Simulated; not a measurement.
# LiAlF4 (built on the sites of a database entry of RbAlF4): phonon inputs changed

Aim: a phonon run on LiAlF4 (built on the sites of a database entry of RbAlF4) at the usual settings, then tests of other inputs against it.

Program: an electronic-structure code. Level of theory: DFT PBEsol, scalar-relativistic, plane waves, PAW. Results are calculated unless marked as measured.

The structure was built from a prototype and need not be the compound's stable phase.

### Step 1. Set-up

Symmetry: P4/mmm, No. 123, tetragonal system. Conventional cell: a = 3.566 Å, b = 3.566 Å, c = 6.060 Å, α = 90.00°, β = 90.00°, γ = 90.00°. Li has 8 F at 2.81 Å nearest. Nearest to Al lie 6 F at 1.78 to 1.79 Å. Nearest to F lie 2 Al at 1.78 Å. Nearest to F lie 1 Al at 1.79 Å. Farther neighbours and most contacts between anions are not listed.

### Step 2. Linear response at the zone centre

The cell comes from relaxations at this level that are not shown. The zone centre comes first: it holds the modes that light can see, as far as symmetry allows. The response to a homogeneous field gives the Born charges and the dielectric tensor, and its change with displacement the Raman tensors.

Contents of input.yaml:

```yaml
crystal:
  lattice:
    - [3.5663032145, 0.0, 0.0]
    - [0.0, 3.5663032145, 0.0]
    - [0.0, 0.0, 6.060049296]
  atoms:
    - { symbol: Li, position: [0.5, 0.5, 0.5] }
    - { symbol: Al, position: [0.0, 0.0, 0.0] }
    - { symbol: F, position: [0.5, 0.0, 0.0] }
    - { symbol: F, position: [0.0, 0.5, 0.0] }
    - { symbol: F, position: [0.0, 0.0, 0.2953455764] }
    - { symbol: F, position: [0.0, 0.0, 0.7046544236] }
kpoints:
  mp_grid: { grid: [6, 6, 4] }
hamiltonian:
  xc: pbesol
scf:
  occupations: { method: fixed }
output:
  eigenvalues: true
phonons:
  method: dfpt
  dielectric: true
  rigid_motions: translations
  raman: true
```

The run is started by

```console
$ dft run input.yaml --threads 8 --pin off --max-ram 14336MiB --backend cpu --events-out ev --progress --plain --runs-dir out
```

Numbers of over 12 decimals in the logs are rounded to 6 here.

The program printed:

```text
Engine: dft, aarch64-unknown-linux-gnu
Pseudopotentials: kind: paw
Pseudopotential: Li, paw, valence charge 3, recommended cutoff 420 eV (normal), Li.paw
Pseudopotential: Al, paw, valence charge 3, recommended cutoff 420 eV (normal), Al.paw
Pseudopotential: F, paw, valence charge 7, recommended cutoff 420 eV (normal), F.paw
Functional definition: PBEsol
  exchange = pbesol_x
  correlation = pbesol_c
Crystal: 6 atoms, lattice volume = 77.075 Å³
Basis set: ecut = 420 eV, 1513 PW (Γ), exchange–correlation on 48×48×90 points (8 copies of the dense FFT grid, shifted against one another)
Bands: 23, of which v1, the nominal top of the filled ones, is band 17 counted from 1 (16 counted from 0)
Symmetry: 16 space group operations
k-points: 76 of 144 (irreducible under 1 space group operation, time reversal used)
Non-local potential: Li, projectors of the file, l = 0: 3, l = 1: 2, l = 2: 1
Non-local potential: Al, projectors of the file, l = 0: 2, l = 1: 2, l = 2: 1
Non-local potential: F, projectors of the file, l = 0: 2, l = 1: 2, l = 2: 1
PAW form: soft (Blöchl's): semilocal exchange-correlation on the pseudo side does not see the compensation charge
PAW frozen core: Al, regenerated for the run's functional, and the local potential with it (the file was generated under x = pbe(κ = 0.804, μ = 0.219515), c = pbe(β = 0.066725))
PAW frozen core: F, regenerated for the run's functional, and the local potential with it (the file was generated under x = pbe(κ = 0.804, μ = 0.219515), c = pbe(β = 0.066725))
PAW one-centre angular grid: Li, 110 points (default); XC on 64 Gauss nodes
PAW one-centre angular grid: Al, 110 points (default); XC on 64 Gauss nodes
PAW one-centre angular grid: F, 110 points (default); XC on 64 Gauss nodes
Initial density: superposition of atomic densities (neutral atoms: chi_scale 0, normalization atom), corrected by the library's trained network
Initial wavefunctions: pseudopotential atomic-orbital guess
Functional: x = pbesol(κ = 0.804, μ = 0.123457), c = pbesol(β = 0.046)
SCF iter   1: F=—  HF=-3936.865290 eV  |F-HF|=—  |Δ(HF+E_count)|=         —  Δρ=1.16e-2  dr2=6.15e-2  ethr=1.77e-3  ⟨swp⟩=4.7  Hψ=7497  notcnv=0  defer=265
preconditioner: auto → none  [insulator: Δε(μ)=5.661 eV  Ē_g=17.695 eV  n_scr=16 (ndim 8)  ℏωp=23.9 eV  f_vac=0.238  ε∞_Penn≈2.8]
SCF iter   2: F=—  HF=-3936.848155 eV  |F-HF|=—  |Δ(HF+E_count)|=   1.71e-2  Δρ=4.19e-3  dr2=7.32e-3  ethr=1.81e-4  ⟨swp⟩=2.0  Hψ=3626  notcnv=0  defer=290
SCF iter   3: F=—  HF=-3936.845756 eV  |F-HF|=—  |Δ(HF+E_count)|=   2.40e-3  Δρ=5.25e-4  dr2=1.12e-4  ethr=2.15e-5  ⟨swp⟩=2.0  Hψ=2855  notcnv=0  defer=300
SCF iter   4: F=—  HF=-3936.845760 eV  |F-HF|=—  |Δ(HF+E_count)|=   3.89e-6  Δρ=2.75e-4  dr2=3.61e-5  ethr=3.29e-7  ⟨swp⟩=2.0  Hψ=3082  notcnv=0  defer=302
SCF iter   5: F=—  HF=-3936.845759 eV  |F-HF|=—  |Δ(HF+E_count)|=   1.25e-6  Δρ=5.84e-5  dr2=8.03e-7  ethr=1.06e-7  ⟨swp⟩=2.0  Hψ=3036  notcnv=0  defer=154
SCF iter   6: F=—  HF=-3936.845759 eV  |F-HF|=—  |Δ(HF+E_count)|=   3.86e-7  Δρ=1.04e-5  dr2=3.20e-8  ethr=2.36e-9  ⟨swp⟩=2.0  Hψ=2536  notcnv=0  defer=113
SCF iter   7: F=—  HF=-3936.845759 eV  |F-HF|=—  |Δ(HF+E_count)|=   7.50e-8  Δρ=9.46e-7  dr2=3.51e-10  ethr=9.42e-11  ⟨swp⟩=2.0  Hψ=2922  notcnv=0  defer=113
SCF iter   8: F=-3936.845759 eV  HF=-3936.845759 eV  |F-HF|=2.91e-11  |Δ(HF+E_count)|=   1.59e-9  Δρ=1.24e-7  dr2=7.57e-12  ethr=1.00e-12  ⟨swp⟩=12.4  Hψ=10691  notcnv=0
SCF 1 converged in 8 iterations: F = -3936.845759 eV  dr2 = 7.57e-12
  greatest PAW one-centre occupation: 0.999 electrons in one spin orbital (limit 2), on the Li atom at site 0 (counted from 0), in its partial waves of l = 0
DFPT response loops at Γ: preconditioner auto → none (the input reference at scf.mixing.eps_inf says where Resta's filter doesn't serve); β = 0.50; Broyden in place of MSR1
── the response to a field inside a basis, on 6×6×4 k-points: an SCF that follows is theirs, and a resumed run solves both again ──
Bands: 18, of which v1, the nominal top of the filled ones, is band 17 counted from 1 (16 counted from 0)
k-points: 12 of 144
Initial density: handed on by an earlier stage of this run
Initial wavefunctions: pseudopotential atomic-orbital guess (no wavefunctions were taken with the density)
Eigensolver: Dense (12 Hₖ)
SCF iter   1: F=—  HF=-3936.843119 eV  |F-HF|=—  |Δ(HF+E_count)|=         —  Δρ=6.84e-4  dr2=6.66e-5  ethr=1.00e-1
preconditioner: auto → none  [insulator: Δε(μ)=6.128 eV  Ē_g=14.451 eV  n_scr=16 (ndim 8)  ℏωp=23.9 eV  f_vac=0.236  ε∞_Penn≈3.7]
SCF iter   2: F=—  HF=-3936.843108 eV  |F-HF|=—  |Δ(HF+E_count)|=   1.11e-5  Δρ=2.44e-4  dr2=1.93e-5  ethr=1.96e-7
SCF iter   3: F=—  HF=-3936.843108 eV  |F-HF|=—  |Δ(HF+E_count)|=   5.25e-8  Δρ=1.35e-4  dr2=2.69e-6  ethr=5.68e-8
SCF iter   4: F=—  HF=-3936.843108 eV  |F-HF|=—  |Δ(HF+E_count)|=   3.11e-7  Δρ=2.94e-5  dr2=3.85e-7  ethr=7.91e-9
SCF iter   5: F=—  HF=-3936.843108 eV  |F-HF|=—  |Δ(HF+E_count)|=   9.75e-8  Δρ=4.94e-6  dr2=9.46e-9  ethr=1.13e-9
SCF iter   6: F=—  HF=-3936.843108 eV  |F-HF|=—  |Δ(HF+E_count)|=   1.12e-8  Δρ=4.17e-7  dr2=1.17e-10  ethr=2.78e-11
SCF iter   7: F=-3936.843108 eV  HF=-3936.843108 eV  |F-HF|=8.19e-12  |Δ(HF+E_count)|=  9.14e-11  Δρ=5.47e-8  dr2=1.51e-12  ethr=1.00e-12
SCF 1 converged in 7 iterations: F = -3936.843108 eV  dr2 = 1.51e-12
DFPT response loops at Γ: mixed as the last ones told, above
DFPT response loops at Γ: mixed as the last ones told, above
DFPT response loops at Γ: mixed as the last ones told, above
SCF converged after 8 iterations
Free energy (F): -3936.845759 eV
Harris-Foulkes:  -3936.845759 eV  (|F-HF|=2.91e-11)
Internal energy: -3936.845759 eV  (E = F + TS)
E sigma→0 (E₀):  -3936.845759 eV
Fermi energy:    -0.173979 eV
--- Per-component energies (eV) ---
  E_band       = -305.069385
  E_kinetic    = 876.743547
  E_local      = -3083.053845  (includes V_loc(G=0)·N_el)
  E_nonlocal   = 271.418533
  E_hartree    = 1180.201087
  E_xc         = -365.740176
  E_vxc        = -450.119174  (∫ρ·V_xc dr)
  E_paw        = -1250.481868  (= ΣΔE_a)
  E_vpaw       = -280.468931  (= ΣTr[D̂ρ^β])
  E_aug_tail   = 0.008308  (compensation charges beyond the density's cutoff)
  E_ewald      = -1566.130254
  E_core_change = 0.188910  (= ΣΔE_core)
  E_smearing   = -0.000000  (= −TS)
  E_closure    = -0.000000  (closes the sum)
  Σ components = -3936.845759   (vs F -3936.845759, Δ=0.00e0)
--- Band table (eV; the first three rows and the last of 76) ---
  k-point 0: bands = [... 13 lower, -0.7716, -0.7288, -0.7288, -0.5571, 5.6073, 8.8973, 10.6247, 13.3265, ... 2 higher]
  k-point 1: bands = [... 13 lower, -0.9628, -0.8806, -0.5351, -0.5351, 5.9392, 8.1440, 11.1628, 13.4689, ... 2 higher]
  k-point 2: bands = [... 13 lower, -1.0498, -1.0498, -0.4465, -0.4465, 6.5164, 7.3128, 11.5124, 13.4554, ... 2 higher]
  k-point 75: bands = [... 13 lower, -0.8823, -0.6321, -0.5027, -0.5027, 9.5210, 9.6805, 9.6805, 10.4026, ... 2 higher]
--- Phonons (Γ-DFPT): 9 representative perturbations + reference, on 76 of 144 k-points (Σ response iterations 32) ---
  k mesh reduced under 1 symmetry operation, with k and −k counted as one. Each operation leaves every solved perturbation unchanged. A smaller set is not considered because the run solves the response to a homogeneous field
  ASR residual: 1.194e-2 → 0.000e0 eV/Å²; symmetrization residual: 5.395e-6 eV/Å²
  ASR residual per site (eV/Å²): 4.47e-5 1.19e-2 6.25e-3 6.25e-3 8.03e-4 8.03e-4
  Γ frequencies (cm⁻¹): -246.99 -246.99 -51.83 0.00 0.00 0.00 162.44 162.44 184.40 184.40 213.16 325.81 325.81 392.81 531.46 614.23 706.41 706.41
  ε∞ (high-frequency dielectric tensor):
        1.902315     0.000000     0.000000
        0.000000     1.902315     0.000000
        0.000000     0.000000     1.847851
  softest optical mode at Γ: -246.99 cm⁻¹; the repairs (sum rule, projections) moved no ω² at Γ by more than (11.14 cm⁻¹)²
  Born effective charges Z* (e; rows j = field, columns β = displacement):
    site 0:
         1.18159    0.00000   -0.00000
         0.00000    1.18159    0.00000
         0.00000    0.00000    1.23511
    site 1:
         2.91421    0.00000   -0.00000
         0.00000    2.91421    0.00000
         0.00000    0.00000    2.57979
    site 2:
        -1.64711    0.00000   -0.00000
         0.00000   -0.68323    0.00000
         0.00000    0.00000   -0.68305
    site 3:
        -0.68323    0.00000   -0.00000
         0.00000   -1.64711    0.00000
         0.00000    0.00000   -0.68305
    site 4:
        -0.88273    0.00000    0.00000
         0.00000   -0.88273    0.00000
         0.00000    0.00000   -1.22440
    site 5:
        -0.88273    0.00000   -0.00000
         0.00000   -0.88273    0.00000
        -0.00000    0.00000   -1.22440
  Z* charge neutrality: 6.238e-5 e pre-enforcement
  k-mesh period / interband length: 21.4 Å / 0.85 Å = 25.06 at k = (0.0000, 0.0000, 0.0000), direct gap 6.164 eV — 14 or more, which is no proof of convergence
  Raman tensors (in the event stream and the table raman_tensors.tsv): an entry may err by 2.7e-3 Å², one of the second-order susceptibility by 1.5e-20 pm/V (basis, points and sum rule); their sum over the sites missed zero by 1.110e-16 Å² ahead of its enforcement
  optical modes at Γ without the LO–TO term, one row a degenerate level:
      ω (cm⁻¹)  modes    IR ((D/Å)²/amu)  static Raman (Å⁴/amu)  depolarisation
       -246.99      2            11.7818                 0.0000               —
        -51.83      1             8.4570                 0.0000               —
        162.44      2             0.0000                 0.5935           0.750
        184.40      2             0.0006                 0.0000               —
        213.16      1             0.0000                 0.0000               —
        325.81      2             8.9098                 0.0000               —
        392.81      1             0.0014                 0.0000               —
        531.46      1             0.0000                 4.8589           0.019
        614.23      1             7.0777                 0.0000               —
        706.41      2            14.6214                 0.0000               —
  optical modes at Γ + LO–TO along q̂ = [1.0000, 0.0000, 0.0000]:
      ω (cm⁻¹)  modes    IR ((D/Å)²/amu)  static Raman (Å⁴/amu)  depolarisation
       -246.99      1             5.8909                 0.0000               —
       -110.44      1             1.6764                 0.0000               —
        -51.83      1             8.4570                 0.0000               —
        162.44      2             0.0000                 0.5935           0.750
        184.40      1             0.0003                 0.0000               —
        184.41      1             0.0002                 0.0000               —
        213.16      1             0.0000                 0.0000               —
        325.81      1             4.4549                 0.0000               —
        392.81      1             0.0014                 0.0000               —
        416.60      1             4.0859                 0.0000               —
        531.46      1             0.0000                 4.8589           0.019
        614.23      1             7.0777                 0.0000               —
        706.41      1             7.3107                 0.0000               —
        799.78      1            11.8943                 0.0000               —
  optical modes at Γ + LO–TO along q̂ = [0.0000, 1.0000, 0.0000]:
      ω (cm⁻¹)  modes    IR ((D/Å)²/amu)  static Raman (Å⁴/amu)  depolarisation
       -246.99      1             5.8909                 0.0000               —
       -110.44      1             1.6764                 0.0000               —
        -51.83      1             8.4570                 0.0000               —
        162.44      2             0.0000                 0.5935           0.750
        184.40      1             0.0003                 0.0000               —
        184.41      1             0.0002                 0.0000               —
        213.16      1             0.0000                 0.0000               —
        325.81      1             4.4549                 0.0000               —
        392.81      1             0.0014                 0.0000               —
        416.60      1             4.0859                 0.0000               —
        531.46      1             0.0000                 4.8589           0.019
        614.23      1             7.0777                 0.0000               —
        706.41      1             7.3107                 0.0000               —
        799.78      1            11.8943                 0.0000               —
  optical modes at Γ + LO–TO along q̂ = [0.0000, 0.0000, 1.0000]:
      ω (cm⁻¹)  modes    IR ((D/Å)²/amu)  static Raman (Å⁴/amu)  depolarisation
       -246.99      2            11.7818                 0.0000               —
        162.44      2             0.0000                 0.5935           0.750
        184.40      2             0.0006                 0.0000               —
        213.16      1             0.0000                 0.0000               —
        299.70      1             4.1508                 0.0000               —
        325.81      2             8.9098                 0.0000               —
        392.85      1             0.0032                 0.0000               —
        531.46      1             0.0000                 4.8589           0.019
        706.41      2            14.6214                 0.0000               —
        719.30      1            11.3821                 0.0000               —
```

It took 64 s on 8 threads of Arm Neoverse V1, shared host; peak memory 1.5 GiB.

A gap read on the k-mesh alone can miss the band edges.

Numbers from this step:

| Quantity | Value |
| --- | --- |
| gap on the k-mesh | 5.781 eV |
| volume per atom | 12.85 Å³ |
| sum-rule residual before enforcement | 0.01194 eV/Å² |
| miss of the charge sum rule | 6.24e-5 e |
| point group | 4/mmm |
| highest optical mode at the zone centre (no LO-TO term) | 706.4 cm⁻¹ |
| lowest optical zone-centre mode | -247.0 cm⁻¹ |
| mean high-frequency dielectric constant | 1.884 |
| largest Born charge (third of the trace) | 2.803 e |
| top of the zone-centre spectrum with the field | 799.8 cm⁻¹ |

Without the LO-TO term. Patterns of degenerate modes are one choice out of their space. Modes at Γ, with each element's share of the kinetic energy (negative means imaginary):

| mode | frequency (cm⁻¹) | symmetry | Li % | Al % | F % |
| --- | --- | --- | --- | --- | --- |
| 1 | -247.0 | Eu | 91 | 0 | 9 |
| 2 | -247.0 | Eu | 91 | 0 | 9 |
| 3 | -51.8 | A2u | 84 | 1 | 15 |
| 4 | 0.0 | acoustic | 6 | 25 | 69 |
| 5 | 0.0 | acoustic | 6 | 25 | 69 |
| 6 | 0.0 | acoustic | 6 | 25 | 69 |
| 7 | 162.4 | Eg | 0 | 0 | 100 |
| 8 | 162.4 | Eg | 0 | 0 | 100 |
| 9 | 184.4 | Eu | 2 | 1 | 97 |
| 10 | 184.4 | Eu | 2 | 1 | 97 |
| 11 | 213.2 | B2u | 0 | 0 | 100 |
| 12 | 325.8 | Eu | 1 | 49 | 51 |
| 13 | 325.8 | Eu | 1 | 49 | 51 |
| 14 | 392.8 | A2u | 7 | 12 | 81 |
| 15 | 531.5 | A1g | 0 | 0 | 100 |
| 16 | 614.2 | A2u | 3 | 62 | 35 |
| 17 | 706.4 | Eu | 0 | 26 | 74 |
| 18 | 706.4 | Eu | 0 | 26 | 74 |

Displacements in mode 2 (-247.0 cm⁻¹), the largest set to 1:
```
Li1 -0.03  1.00  0.00
Al2  0.00 -0.03  0.00
F3   0.00 -0.02  0.00
F4   0.00 -0.04  0.00
F5   0.00 -0.13  0.00
F6   0.00 -0.13  0.00
```

Displacements in mode 16 (614.2 cm⁻¹), the largest set to 1:
```
Li1  0.00  0.00 -0.40
Al2  0.00  0.00  1.00
F3   0.00  0.00 -0.01
F4   0.00  0.00 -0.01
F5   0.00  0.00 -0.63
F6   0.00  0.00 -0.63
```

Before it was imposed, the acoustic sum rule was missed by 0.012 eV/Å² and the charge sum rule by 6.2e-5 e. Small misses are needed for a sound result but don't prove that mesh and cutoff are converged. The lowest optical mode is imaginary, 247.0i cm⁻¹, so the energy falls along it.

[end of part 1 of 2]

[Logs are printed without paths, hosts, clocks, repeated set-up lines and the standing remarks that a program may print on its own settings, such as how far it seeks lower states.]

[Hosts, paths, dates, database ids (printed as entryN), source tags and the programs' standing remarks are cut or masked in the printed files.]
